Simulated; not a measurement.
# (InAs)3(CdS)1 [001] superlattice, started as zinc blende: from the cell to its phonons

Wanted: phonon frequencies of (InAs)3(CdS)1 [001] superlattice, started as zinc blende and what follows from them.

Main program and level: unnamed code; DFT LDA, scalar-relativistic, plane waves, PAW.

The structure was built from a prototype and need not be the compound's stable phase.

### Step 1. The structure

It takes space group Pmm2 (No. 25, orthorhombic). The conventional cell has a = 4.243 Å, b = 4.243 Å, c = 12.000 Å, α = 90.00°, β = 90.00°, γ = 90.00°. Nearest to As lie 4 In at 2.60 Å. As has 4 In at 2.60 Å nearest. Nearest to As lie 2 Cd at 2.60 Å and 2 In at 2.60 Å. Nearest to Cd lie 2 As at 2.60 Å and 2 S at 2.60 Å. In has 2 S at 2.60 Å and 2 As at 2.60 Å nearest. Nearest to In lie 4 As at 2.60 Å. Farther neighbours and most contacts between anions are not listed.

### Step 2. Relaxation

The cell and atoms are relaxed, since residual forces and stress would shift the frequencies.

Contents of input.yaml:

```yaml
crystal:
  lattice:
    - [3.0, 3.0, 0.0]
    - [-3.0, 3.0, 0.0]
    - [0.0, 0.0, 12.0]
  atoms:
    - { symbol: As, position: [0.5, 1.0, 0.125] }
    - { symbol: As, position: [0.0, 0.5, 0.375] }
    - { symbol: As, position: [0.5, 1.0, 0.625] }
    - { symbol: Cd, position: [0.5, 0.5, 0.75] }
    - { symbol: In, position: [0.0, 0.0, 0.0] }
    - { symbol: In, position: [0.5, 0.5, 0.25] }
    - { symbol: In, position: [0.0, 0.0, 0.5] }
    - { symbol: S, position: [0.0, 0.5, 0.875] }
kpoints:
  mp_grid: { grid: [8, 8, 4] }
hamiltonian:
  xc: lda
scf:
  occupations: { method: gaussian, width: 0.1 }
output:
  forces: true
  stress: true
  eigenvalues: true
relax:
  adjacent_minimum: "off"
  f_tol: 0.005
  max_steps: 80
  cell: { stress_tol: 0.05 }
```

On the command line:

```
$ dft run input.yaml --threads 8 --pin off --max-ram 14336MiB --backend cpu --events-out ev --progress --plain --runs-dir out
```

Numbers of over 12 decimals in the logs are rounded to 6 here.

Log:

```text
Engine: dft, aarch64-unknown-linux-gnu
Pseudopotentials: kind: paw
Pseudopotential: As, paw, valence charge 15, recommended cutoff 420 eV (normal), As.paw
Pseudopotential: Cd, paw, valence charge 20, recommended cutoff 420 eV (normal), Cd.paw
Pseudopotential: In, paw, valence charge 13, recommended cutoff 420 eV (normal), In.paw
Pseudopotential: S, paw, valence charge 6, recommended cutoff 420 eV (normal), S.paw
Functional definition: SPW92
  exchange = slater_x
  correlation = pw_c
Crystal: 8 atoms, lattice volume = 216.000 Å³
Basis set: ecut = 420 eV, 4225 PW (Γ)
Bands: 66, of which v1, the nominal top of the filled ones, is band 55 counted from 1 (54 counted from 0)
Symmetry: 4 space group operations
Space group: Pmm2 (ITA 25), of the structure as read, at distance tolerance 6.0e-5 Å
k-points: 75 of 256 (time reversal used)
Non-local potential: As, projectors of the file, l = 0: 2, l = 1: 2, l = 2: 3, l = 3: 1
Non-local potential: Cd, projectors of the file, l = 0: 3, l = 1: 2, l = 2: 2, l = 3: 1
Non-local potential: In, projectors of the file, l = 0: 2, l = 1: 2, l = 2: 2, l = 3: 2
Non-local potential: S, projectors of the file, l = 0: 2, l = 1: 2, l = 2: 2
PAW form: soft (Blöchl's): semilocal exchange-correlation on the pseudo side does not see the compensation charge
PAW frozen core: As, regenerated for the run's functional, and the local potential with it (the file was generated under x = pbe(κ = 0.804, μ = 0.219515), c = pbe(β = 0.066725))
PAW frozen core: Cd, regenerated for the run's functional, and the local potential with it (the file was generated under x = pbe(κ = 0.804, μ = 0.219515), c = pbe(β = 0.066725))
PAW frozen core: In, regenerated for the run's functional, and the local potential with it (the file was generated under x = pbe(κ = 0.804, μ = 0.219515), c = pbe(β = 0.066725))
PAW frozen core: S, regenerated for the run's functional, and the local potential with it (the file was generated under x = pbe(κ = 0.804, μ = 0.219515), c = pbe(β = 0.066725))
PAW one-centre angular grid: As, 590 points (default); XC on 64 Gauss nodes
PAW one-centre angular grid: Cd, 590 points (default); XC on 64 Gauss nodes
PAW one-centre angular grid: In, 590 points (default); XC on 64 Gauss nodes
PAW one-centre angular grid: S, 110 points (default); XC on 64 Gauss nodes
Initial density: superposition of atomic densities (neutral atoms: chi_scale 0, normalization atom), corrected by the library's trained network
Initial wavefunctions: pseudopotential atomic-orbital guess
Functional: x = slater, c = lda
SCF iter   1: F=—  HF=-39681.969672 eV  |F-HF|=—  |Δ(HF+E_count)|=         —  Δρ=7.31e-3  dr2=1.04e-1  ethr=1.77e-3  ⟨swp⟩=6.5  Hψ=17715  notcnv=0  defer=9
preconditioner: auto → LDOS  [insulator: Δε(μ)=0.119 eV  Ē_g=12.996 eV  σ=0.100 eV  W_gap=0.57  n_scr=56 (ndim 8)  ℏωp=21.4 eV  f_vac=0.106  D(μ)=0.45/eV (n_scr^D=2)  ε∞_Penn≈3.7  β→1.0]
SCF iter   2: F=—  HF=-39681.971773 eV  |F-HF|=—  |Δ(HF+E_count)|=   2.10e-3  Δρ=5.83e-3  dr2=9.14e-2  ethr=9.46e-5  ⟨swp⟩=2.0  Hψ=10294  notcnv=0  defer=356
SCF iter   3: F=—  HF=-39681.938502 eV  |F-HF|=—  |Δ(HF+E_count)|=   3.33e-2  Δρ=9.23e-4  dr2=5.72e-3  ethr=8.30e-5  ⟨swp⟩=2.0  Hψ=9113  notcnv=0  defer=356
SCF iter   4: F=—  HF=-39681.937436 eV  |F-HF|=—  |Δ(HF+E_count)|=   1.07e-3  Δρ=3.23e-4  dr2=1.48e-3  ethr=5.20e-6  ⟨swp⟩=2.0  Hψ=6517  notcnv=0  defer=356
SCF iter   5: F=—  HF=-39681.937184 eV  |F-HF|=—  |Δ(HF+E_count)|=   2.52e-4  Δρ=1.02e-4  dr2=3.00e-5  ethr=1.35e-6  ⟨swp⟩=1.8  Hψ=5343  notcnv=0  defer=291
SCF iter   6: F=—  HF=-39681.937219 eV  |F-HF|=—  |Δ(HF+E_count)|=   3.54e-5  Δρ=2.55e-5  dr2=2.24e-6  ethr=2.73e-8  ⟨swp⟩=2.0  Hψ=7591  notcnv=0  defer=138
SCF iter   7: F=—  HF=-39681.937219 eV  |F-HF|=—  |Δ(HF+E_count)|=   2.78e-7  Δρ=9.30e-6  dr2=2.58e-7  ethr=2.04e-9  ⟨swp⟩=2.0  Hψ=6516  notcnv=0  defer=138
SCF iter   8: F=—  HF=-39681.937219 eV  |F-HF|=—  |Δ(HF+E_count)|=   1.18e-8  Δρ=4.12e-6  dr2=1.38e-7  ethr=9.09e-11  ⟨swp⟩=9.3  Hψ=20483  notcnv=0
SCF iter   9: F=-39681.937219 eV  HF=-39681.937219 eV  |F-HF|=3.71e-10  |Δ(HF+E_count)|=   1.75e-8  Δρ=1.15e-6  dr2=2.52e-9  ethr=9.09e-11  ⟨swp⟩=3.9  Hψ=13537  notcnv=0
SCF 1 converged in 9 iterations: F = -39681.937219 eV  dr2 = 2.52e-9
  greatest PAW one-centre occupation: 1.000 electrons in one spin orbital (limit 2), on the Cd atom at site 3 (counted from 0), in its partial waves of l = 0
relax step   1: F+E_penalty+E_count = -39681.93721901 eV  Δ(F+E_penalty+E_count) = +0.000e0 eV  max|allowed force component| = 4.557e-1 eV/Å  Δτ_max = 0.0000 Å  P = -0.818 GPa  Ω = 216.000 Å³  (9 SCF iters, dr2 threshold 1.00e-7 eV, accepted)
Crystal: 8 atoms, lattice volume = 211.783 Å³
Basis set: ecut = 420 eV, 4079 PW (Γ)
Initial density: handed on by an earlier stage of this run
Initial wavefunctions: those handed on with the density
iter 1 solved again at ethr=3.78e-5 eV; its pass at ethr=3.10e-3 eV (dr2=4.15e-2 eV) is discarded
SCF iter   1: F=—  HF=-39682.003249 eV  |F-HF|=—  |Δ(HF+E_count)|=         —  Δρ=5.76e-3  dr2=4.19e-2  ethr=3.78e-5  ⟨swp⟩=2.0  Hψ=23140  notcnv=0
preconditioner: auto → Resta (q_TF=auto, 2.446 Å⁻¹)  ε∞=3.7  [insulator: Δε(μ)=0.182 eV  Ē_g=13.140 eV  σ=0.100 eV  W_gap=0.68  n_scr=56 (ndim 8)  ℏωp=21.7 eV  f_vac=0.084  D(μ)=0.19/eV (n_scr^D=0)  ε∞_Penn≈3.7]
SCF iter   2: F=—  HF=-39681.991768 eV  |F-HF|=—  |Δ(HF+E_count)|=   1.15e-2  Δρ=2.90e-3  dr2=1.18e-2  ethr=3.78e-5  ⟨swp⟩=2.2  Hψ=5967  notcnv=0
SCF iter   3: F=—  HF=-39681.988373 eV  |F-HF|=—  |Δ(HF+E_count)|=   3.40e-3  Δρ=4.56e-4  dr2=4.82e-4  ethr=1.07e-5  ⟨swp⟩=2.7  Hψ=8826  notcnv=0
SCF iter   4: F=—  HF=-39681.988313 eV  |F-HF|=—  |Δ(HF+E_count)|=   5.97e-5  Δρ=1.38e-4  dr2=9.12e-5  ethr=4.38e-7  ⟨swp⟩=2.0  Hψ=9001  notcnv=0
SCF iter   5: F=—  HF=-39681.988287 eV  |F-HF|=—  |Δ(HF+E_count)|=   2.63e-5  Δρ=5.88e-5  dr2=1.03e-5  ethr=8.29e-8  ⟨swp⟩=2.0  Hψ=8401  notcnv=0
SCF iter   6: F=—  HF=-39681.988288 eV  |F-HF|=—  |Δ(HF+E_count)|=   1.36e-6  Δρ=2.56e-5  dr2=2.08e-6  ethr=9.36e-9  ⟨swp⟩=2.1  Hψ=8097  notcnv=0
SCF iter   7: F=-39681.988288 eV  HF=-39681.988288 eV  |F-HF|=1.03e-7  |Δ(HF+E_count)|=   6.53e-8  Δρ=6.91e-6  dr2=1.91e-7  ethr=7.27e-10  ⟨swp⟩=6.2  Hψ=19353  notcnv=0
SCF 2 converged in 7 iterations: F = -39681.988288 eV  dr2 = 1.91e-7
relax step   2: F+E_penalty+E_count = -39681.98828792 eV  Δ(F+E_penalty+E_count) = -5.107e-2 eV  max|allowed force component| = 3.878e-1 eV/Å  Δτ_max = 0.1322 Å  P = +0.308 GPa  Ω = 211.783 Å³  energy of the carried Pulay correction = +6.689e-4 eV  (7 SCF iters, dr2 threshold 8.00e-7 eV, accepted)
Crystal: 8 atoms, lattice volume = 212.076 Å³
Basis set: ecut = 420 eV, 4091 PW (Γ)
iter 1 solved again at ethr=7.24e-6 eV; its pass at ethr=3.10e-3 eV (dr2=7.96e-3 eV) is discarded
SCF iter   1: F=—  HF=-39682.012128 eV  |F-HF|=—  |Δ(HF+E_count)|=         —  Δρ=2.39e-3  dr2=7.84e-3  ethr=7.24e-6  ⟨swp⟩=2.6  Hψ=21458  notcnv=0
preconditioner: auto → Resta (q_TF=auto, 2.446 Å⁻¹)  ε∞=3.7  [insulator: Δε(μ)=0.149 eV  Ē_g=13.131 eV  σ=0.100 eV  W_gap=0.65  n_scr=56 (ndim 8)  ℏωp=21.6 eV  f_vac=0.088  D(μ)=0.21/eV (n_scr^D=0)  ε∞_Penn≈3.7]
SCF iter   2: F=—  HF=-39682.010123 eV  |F-HF|=—  |Δ(HF+E_count)|=   2.01e-3  Δρ=1.17e-3  dr2=1.88e-3  ethr=7.12e-6  ⟨swp⟩=2.0  Hψ=5441  notcnv=0
SCF iter   3: F=—  HF=-39682.009574 eV  |F-HF|=—  |Δ(HF+E_count)|=   5.50e-4  Δρ=2.82e-4  dr2=2.51e-4  ethr=1.70e-6  ⟨swp⟩=2.0  Hψ=8574  notcnv=0
SCF iter   4: F=—  HF=-39682.009554 eV  |F-HF|=—  |Δ(HF+E_count)|=   1.94e-5  Δρ=5.92e-5  dr2=1.84e-5  ethr=2.28e-7  ⟨swp⟩=2.0  Hψ=8776  notcnv=0
SCF iter   5: F=—  HF=-39682.009552 eV  |F-HF|=—  |Δ(HF+E_count)|=   2.45e-6  Δρ=2.90e-5  dr2=2.24e-6  ethr=1.67e-8  ⟨swp⟩=2.0  Hψ=8744  notcnv=0
SCF iter   6: F=-39682.009552 eV  HF=-39682.009552 eV  |F-HF|=2.21e-7  |Δ(HF+E_count)|=   2.20e-7  Δρ=1.01e-5  dr2=3.70e-7  ethr=7.27e-10  ⟨swp⟩=6.3  Hψ=21194  notcnv=0
SCF 3 converged in 6 iterations: F = -39682.009552 eV  dr2 = 3.70e-7
relax step   3: F+E_penalty+E_count = -39682.00955177 eV  Δ(F+E_penalty+E_count) = -2.126e-2 eV  max|allowed force component| = 9.642e-2 eV/Å  Δτ_max = 0.0631 Å  P = +0.184 GPa  Ω = 212.076 Å³  energy of the carried Pulay correction = +6.219e-4 eV  (6 SCF iters, dr2 threshold 8.00e-7 eV, accepted)
[...]
relax step   4: F+E_penalty+E_count = -39682.01075359 eV  Δ(F+E_penalty+E_count) = -1.202e-3 eV  max|allowed force component| = 1.359e-2 eV/Å  Δτ_max = 0.0055 Å  P = +0.020 GPa  Ω = 212.658 Å³  energy of the carried Pulay correction = +5.290e-4 eV  (4 SCF iters, dr2 threshold 5.81e-7 eV, accepted)
[...]
relax step   5: F+E_penalty+E_count = -39682.01078046 eV  Δ(F+E_penalty+E_count) = -2.687e-5 eV  max|allowed force component| = 4.261e-3 eV/Å  Δτ_max = 0.0009 Å  P = -0.001 GPa  Ω = 212.727 Å³  energy of the carried Pulay correction = +5.181e-4 eV  (5 SCF iters, dr2 threshold 1.15e-8 eV, accepted)
Initial wavefunctions: pseudopotential atomic-orbital guess (no wavefunctions were taken with the density)
iter 1 solved again at ethr=2.42e-7 eV; its pass at ethr=3.10e-3 eV (dr2=2.67e-4 eV) is discarded
SCF iter   1: F=—  HF=-39682.010354 eV  |F-HF|=—  |Δ(HF+E_count)|=         —  Δρ=2.22e-5  dr2=1.62e-7  ethr=2.42e-7  ⟨swp⟩=3.0  Hψ=29679  notcnv=0
eigensolver tolerance schedule: the retry pair's looser diagonalisation over-reported the residual by 1648.73 of it (diagonalisation noise at 0.15 of the residual, at the tolerance the schedule requests for it); recorded, not acted on — ethr = c·dr2/N_el stays at c = 1.0e-1
preconditioner: auto → Resta (q_TF=auto, 2.444 Å⁻¹)  ε∞=3.7  [insulator: Δε(μ)=0.143 eV  Ē_g=13.117 eV  σ=0.100 eV  W_gap=0.64  n_scr=56 (ndim 8)  ℏωp=21.6 eV  f_vac=0.089  D(μ)=0.21/eV (n_scr^D=0)  ε∞_Penn≈3.7]
SCF iter   2: F=—  HF=-39682.010307 eV  |F-HF|=—  |Δ(HF+E_count)|=   4.71e-5  Δρ=1.14e-5  dr2=5.32e-8  ethr=1.47e-10  ⟨swp⟩=2.1  Hψ=9095  notcnv=0
SCF iter   3: F=—  HF=-39682.010307 eV  |F-HF|=—  |Δ(HF+E_count)|=   2.51e-8  Δρ=3.26e-6  dr2=5.48e-9  ethr=4.83e-11  ⟨swp⟩=2.1  Hψ=7612  notcnv=0
SCF iter   4: F=—  HF=-39682.010307 eV  |F-HF|=—  |Δ(HF+E_count)|=  3.06e-10  Δρ=4.92e-7  dr2=3.33e-10  ethr=4.98e-12  ⟨swp⟩=2.1  Hψ=8551  notcnv=0
SCF iter   5: F=-39682.010307 eV  HF=-39682.010307 eV  |F-HF|=1.46e-11  |Δ(HF+E_count)|=  8.73e-11  Δρ=1.12e-7  dr2=4.26e-11  ethr=1.00e-12  ⟨swp⟩=5.6  Hψ=17617  notcnv=0
SCF 6 converged in 5 iterations: F = -39682.010307 eV  dr2 = 4.26e-11
relax step   6: F+E_penalty+E_count = -39682.01030697 eV  Δ(F+E_penalty+E_count) = +4.735e-4 eV  max|allowed force component| = 4.307e-3 eV/Å  Δτ_max = 0.0000 Å  P = -0.002 GPa  Ω = 212.727 Å³  stress off target by 8.71e-3 GPa  SCF on the basis re-selected at this cell (its energy is not comparable with the rows above)  (5 SCF iters)
basis re-selected at this cell: Δ(F+E_penalty+E_count) = +4.735e-4 eV, ΔP = -0.001 GPa vs the last step (what re-selecting the basis moved, of the pressure what is left beyond the Pulay correction that the steps carried, after the strain that the cell walked since its last selection, with what the two solves' SCF thresholds leave and, on support functions, any second-order correction that the steps lacked; it is no measure of the basis error at this ecutwfc). The dense FFT grid was sized anew with the basis: this SCF ran on 30×30×80 points, the steps before it on 30×30×81, so part of this shift can come from that change (see relax.cell in the input reference). [rest of the remark cut]
SCF converged after 5 iterations
Free energy (F): -39682.010307 eV
Harris-Foulkes:  -39682.010307 eV  (|F-HF|=1.46e-11)
Internal energy: -39682.009236 eV  (E = F + TS)
E sigma→0 (E₀):  -39682.009772 eV
Entropy (-TS):   -0.001071 eV (-0.134 meV/atom)
Fermi energy:    7.949136 eV
--- Per-component energies (eV) ---
  E_band       = -1461.456660
  E_kinetic    = 1657.733005
  E_local      = -14204.493143  (includes V_loc(G=0)·N_el)
  E_nonlocal   = -814.643424
  E_hartree    = 6765.241230
  E_xc         = -1149.410709
  E_vxc        = -851.512599  (∫ρ·V_xc dr)
  E_paw        = -21825.380715  (= ΣΔE_a)
  E_vpaw       = -779.023554  (= ΣTr[D̂ρ^β])
  E_aug_tail   = 0.000116  (compensation charges beyond the density's cutoff)
  E_ewald      = -10119.054662
  E_core_change = 7.999066  (= ΣΔE_core)
  E_smearing   = -0.001071  (= −TS)
  E_closure    = -0.000000  (closes the sum)
  Σ components = -39682.010307   (vs F -39682.010307, Δ=0.00e0)
--- Forces (eV/Å), atoms counted from 1 ---
  atom   1  As     0.00000000     0.00000000    -0.00122602
  atom   2  As     0.00000000    -0.00000000     0.00031573
  atom   3  As     0.00000000    -0.00000000    -0.00034505
  atom   4  Cd    -0.00000000     0.00000000     0.00341557
  atom   5  In    -0.00000000    -0.00000000     0.00260562
  atom   6  In    -0.00000000     0.00000000     0.00038173
  atom   7  In    -0.00000000    -0.00000000    -0.00084409
  atom   8  S      0.00000000    -0.00000000    -0.00430745
  max |Σ_I F_I| component: 3.96e-6 eV/Å
--- Stress (GPa, compression-positive) ---
        0.001518      -0.007188      -0.000000
       -0.007188       0.001518       0.000000
       -0.000000       0.000000      -0.008467
  P = ⅓ Tr σ = -0.0018 GPa (-0.018 kbar)
--- Band table (eV; the first three rows and the last of 75) ---
  k-point 0: bands = [... 51 lower, 6.5802, 7.1966, 7.5503, 7.5537, 7.9092, 9.1204, 9.5405, 9.9422, ... 7 higher]
  k-point 1: bands = [... 51 lower, 6.5544, 6.6917, 7.4492, 7.8260, 8.2320, 9.1337, 9.4907, 9.7577, ... 7 higher]
  k-point 2: bands = [... 51 lower, 6.7605, 6.8073, 7.3037, 7.7310, 8.8015, 9.0546, 9.4650, 9.5241, ... 7 higher]
  k-point 74: bands = [... 51 lower, 5.0869, 5.2908, 5.3051, 5.6609, 9.8267, 10.1382, 10.1398, 10.3886, ... 7 higher]
--- Relaxed structure (5 steps of the walk, 5 accepted, 1 SCFs on fresh bases) ---
  F+E_penalty+E_count = -39682.01030697 eV   max|allowed force component| = 4.307e-3 eV/Å   (the final SCF, on the basis selected at the relaxed cell)
  cell:  # Å, volume = 212.7265 Å³
    - [2.999458, 2.999458, 0]
    - [-3.013908, 3.013908, 0]
    - [0, 0, 11.765730]
  atoms:
    - { symbol: As, position: [0.5, 1.0, 0.119139] }
    - { symbol: As, position: [0, 0.5, 0.375409] }
    - { symbol: As, position: [0.5, 1.0, 0.631467] }
    - { symbol: Cd, position: [0.5, 0.5, 0.747562] }
    - { symbol: In, position: [0, 0, -0.00529505] }
    - { symbol: In, position: [0.5, 0.5, 0.249495] }
    - { symbol: In, position: [0, 0, 0.506204] }
    - { symbol: S, position: [0, 0.5, 0.876020] }
```

Wall time 71 s (8 threads of Arm Neoverse V2, shared host); peak memory 1.4 GiB; 9.2 min of CPU time.

Step by step:

```tsv
step	energy less that of the first step (eV)	largest force component (eV/Å)	pressure (GPa)	volume (Å³)
1	0.0000	0.4557	-0.82	216.00
2	-0.0511	0.3878	0.31	211.78
3	-0.0723	0.0964	0.18	212.08
4	-0.0735	0.0136	0.02	212.66
5	-0.0736	0.0043	0.00	212.73
6*	-0.0731	0.0043	0.00	212.73
```

Relaxation steps marked * repeat the geometry before them on a plane-wave basis chosen anew for their cell, so energy and pressure can jump there.

The run keeps the 4 symmetry operations that it works with, so distortions that break them were not tested.

```tsv
conventional cell, symmetrised	before	after	change
a (Å)	4.243	4.242	-0.0 %
b (Å)	4.243	4.262	+0.5 %
c (Å)	12.000	11.766	-2.0 %
volume (Å³/atom)	27.00	26.59	-1.5 %
```

The atoms that moved most (Å, as changes of fractional coordinates times the final cell):

```tsv
atom	dx	dy	dz	length
As3	0.000	0.000	0.076	0.076
In7	0.000	0.000	0.073	0.073
As1	0.000	0.000	-0.069	0.069
In5	0.000	0.000	-0.062	0.062
Cd4	0.000	0.000	-0.029	0.029
S8	0.000	0.000	0.012	0.012
In6	0.000	0.000	-0.006	0.006
```

Numbers from this step:

- pressure: -0.001810 GPa
- volume per atom: 26.59 Å³
- gap on the k-mesh: 0 eV

In this step the volume went from 27.00 to 26.59 Å³/atom.

### Step 3. Relaxing to small forces for the phonons

Phonons need a cell at rest on their own settings, so the relaxation is repeated with tight tolerances on forces and stress on the k mesh and occupations of the first response run.

Contents of input.yaml:

```yaml
crystal:
  lattice:
    - [2.9994580605, 2.9994580605, 0.0]
    - [-3.0139076996, 3.0139076996, 0.0]
    - [0.0, 0.0, 11.7657296595]
  atoms:
    - { symbol: As, position: [0.5, 1.0, 0.1191388237] }
    - { symbol: As, position: [0.0, 0.5, 0.3754085041] }
    - { symbol: As, position: [0.5, 1.0, 0.6314668576] }
    - { symbol: Cd, position: [0.5, 0.5, 0.7475617343] }
    - { symbol: In, position: [0.0, 0.0, -0.0052950462] }
    - { symbol: In, position: [0.5, 0.5, 0.2494952649] }
    - { symbol: In, position: [0.0, 0.0, 0.5062036317] }
    - { symbol: S, position: [0.0, 0.5, 0.8760202299] }
kpoints:
  mp_grid: { grid: [8, 8, 4] }
hamiltonian:
  xc: lda
scf:
  occupations: { method: methfessel_paxton, width: 0.15 }
output:
  forces: true
  stress: true
  eigenvalues: true
relax:
  adjacent_minimum: "off"
  f_tol: 0.001
  max_steps: 60
  cell: { stress_tol: 0.01 }
```

Log:

```text
[...]
Crystal: 8 atoms, lattice volume = 212.727 Å³
Basis set: ecut = 420 eV, 4115 PW (Γ)
Bands: 66, of which v1, the nominal top of the filled ones, is band 55 counted from 1 (54 counted from 0)
Symmetry: 4 space group operations
[...]
k-points: 75 of 256 (time reversal used)
[...]
- [-3.014614, 3.014614, 0]
    - [0, 0, 11.760637]
  atoms:
    - { symbol: As, position: [0.5, 1.0, 0.119116] }
    - { symbol: As, position: [0, 0.5, 0.375426] }
    - { symbol: As, position: [0.5, 1.0, 0.631513] }
    - { symbol: Cd, position: [0.500000, 0.500000, 0.747570] }
    - { symbol: In, position: [0, 0, -0.00532138] }
    - { symbol: In, position: [0.500000, 0.500000, 0.249496] }
    - { symbol: In, position: [0, 0, 0.506240] }
    - { symbol: S, position: [0, 0.5, 0.875960] }
[key lines of the parts left out:]
SCF converged after 6 iterations
Free energy (F): -39682.009237 eV
Fermi energy:    7.922502 eV
P = ⅓ Tr σ = 0.0006 GPa (0.006 kbar)
```

Elapsed: 47 s, on 8 threads; peak memory 1.4 GiB; 6 min of CPU time.

Little changed from the start: no atom moved by 0.005 Å and no cell edge by 0.1 %.

Numbers from this step:

* pressure: 5.85e-4 GPa

The largest force component left is 0.40 meV/Å and the pressure is 0.001 GPa, within the tolerances set. The cell now holds 26.59 Å³/atom.

(Part 1 of 2 ends here.)

[Logs are printed without paths, hosts, clocks, repeated set-up lines and the standing remarks that a program may print on its own settings, such as how far it seeks lower states.]

[Hosts, paths, dates, database ids (printed as entryN), source tags and the programs' standing remarks are cut or masked in the printed files.]
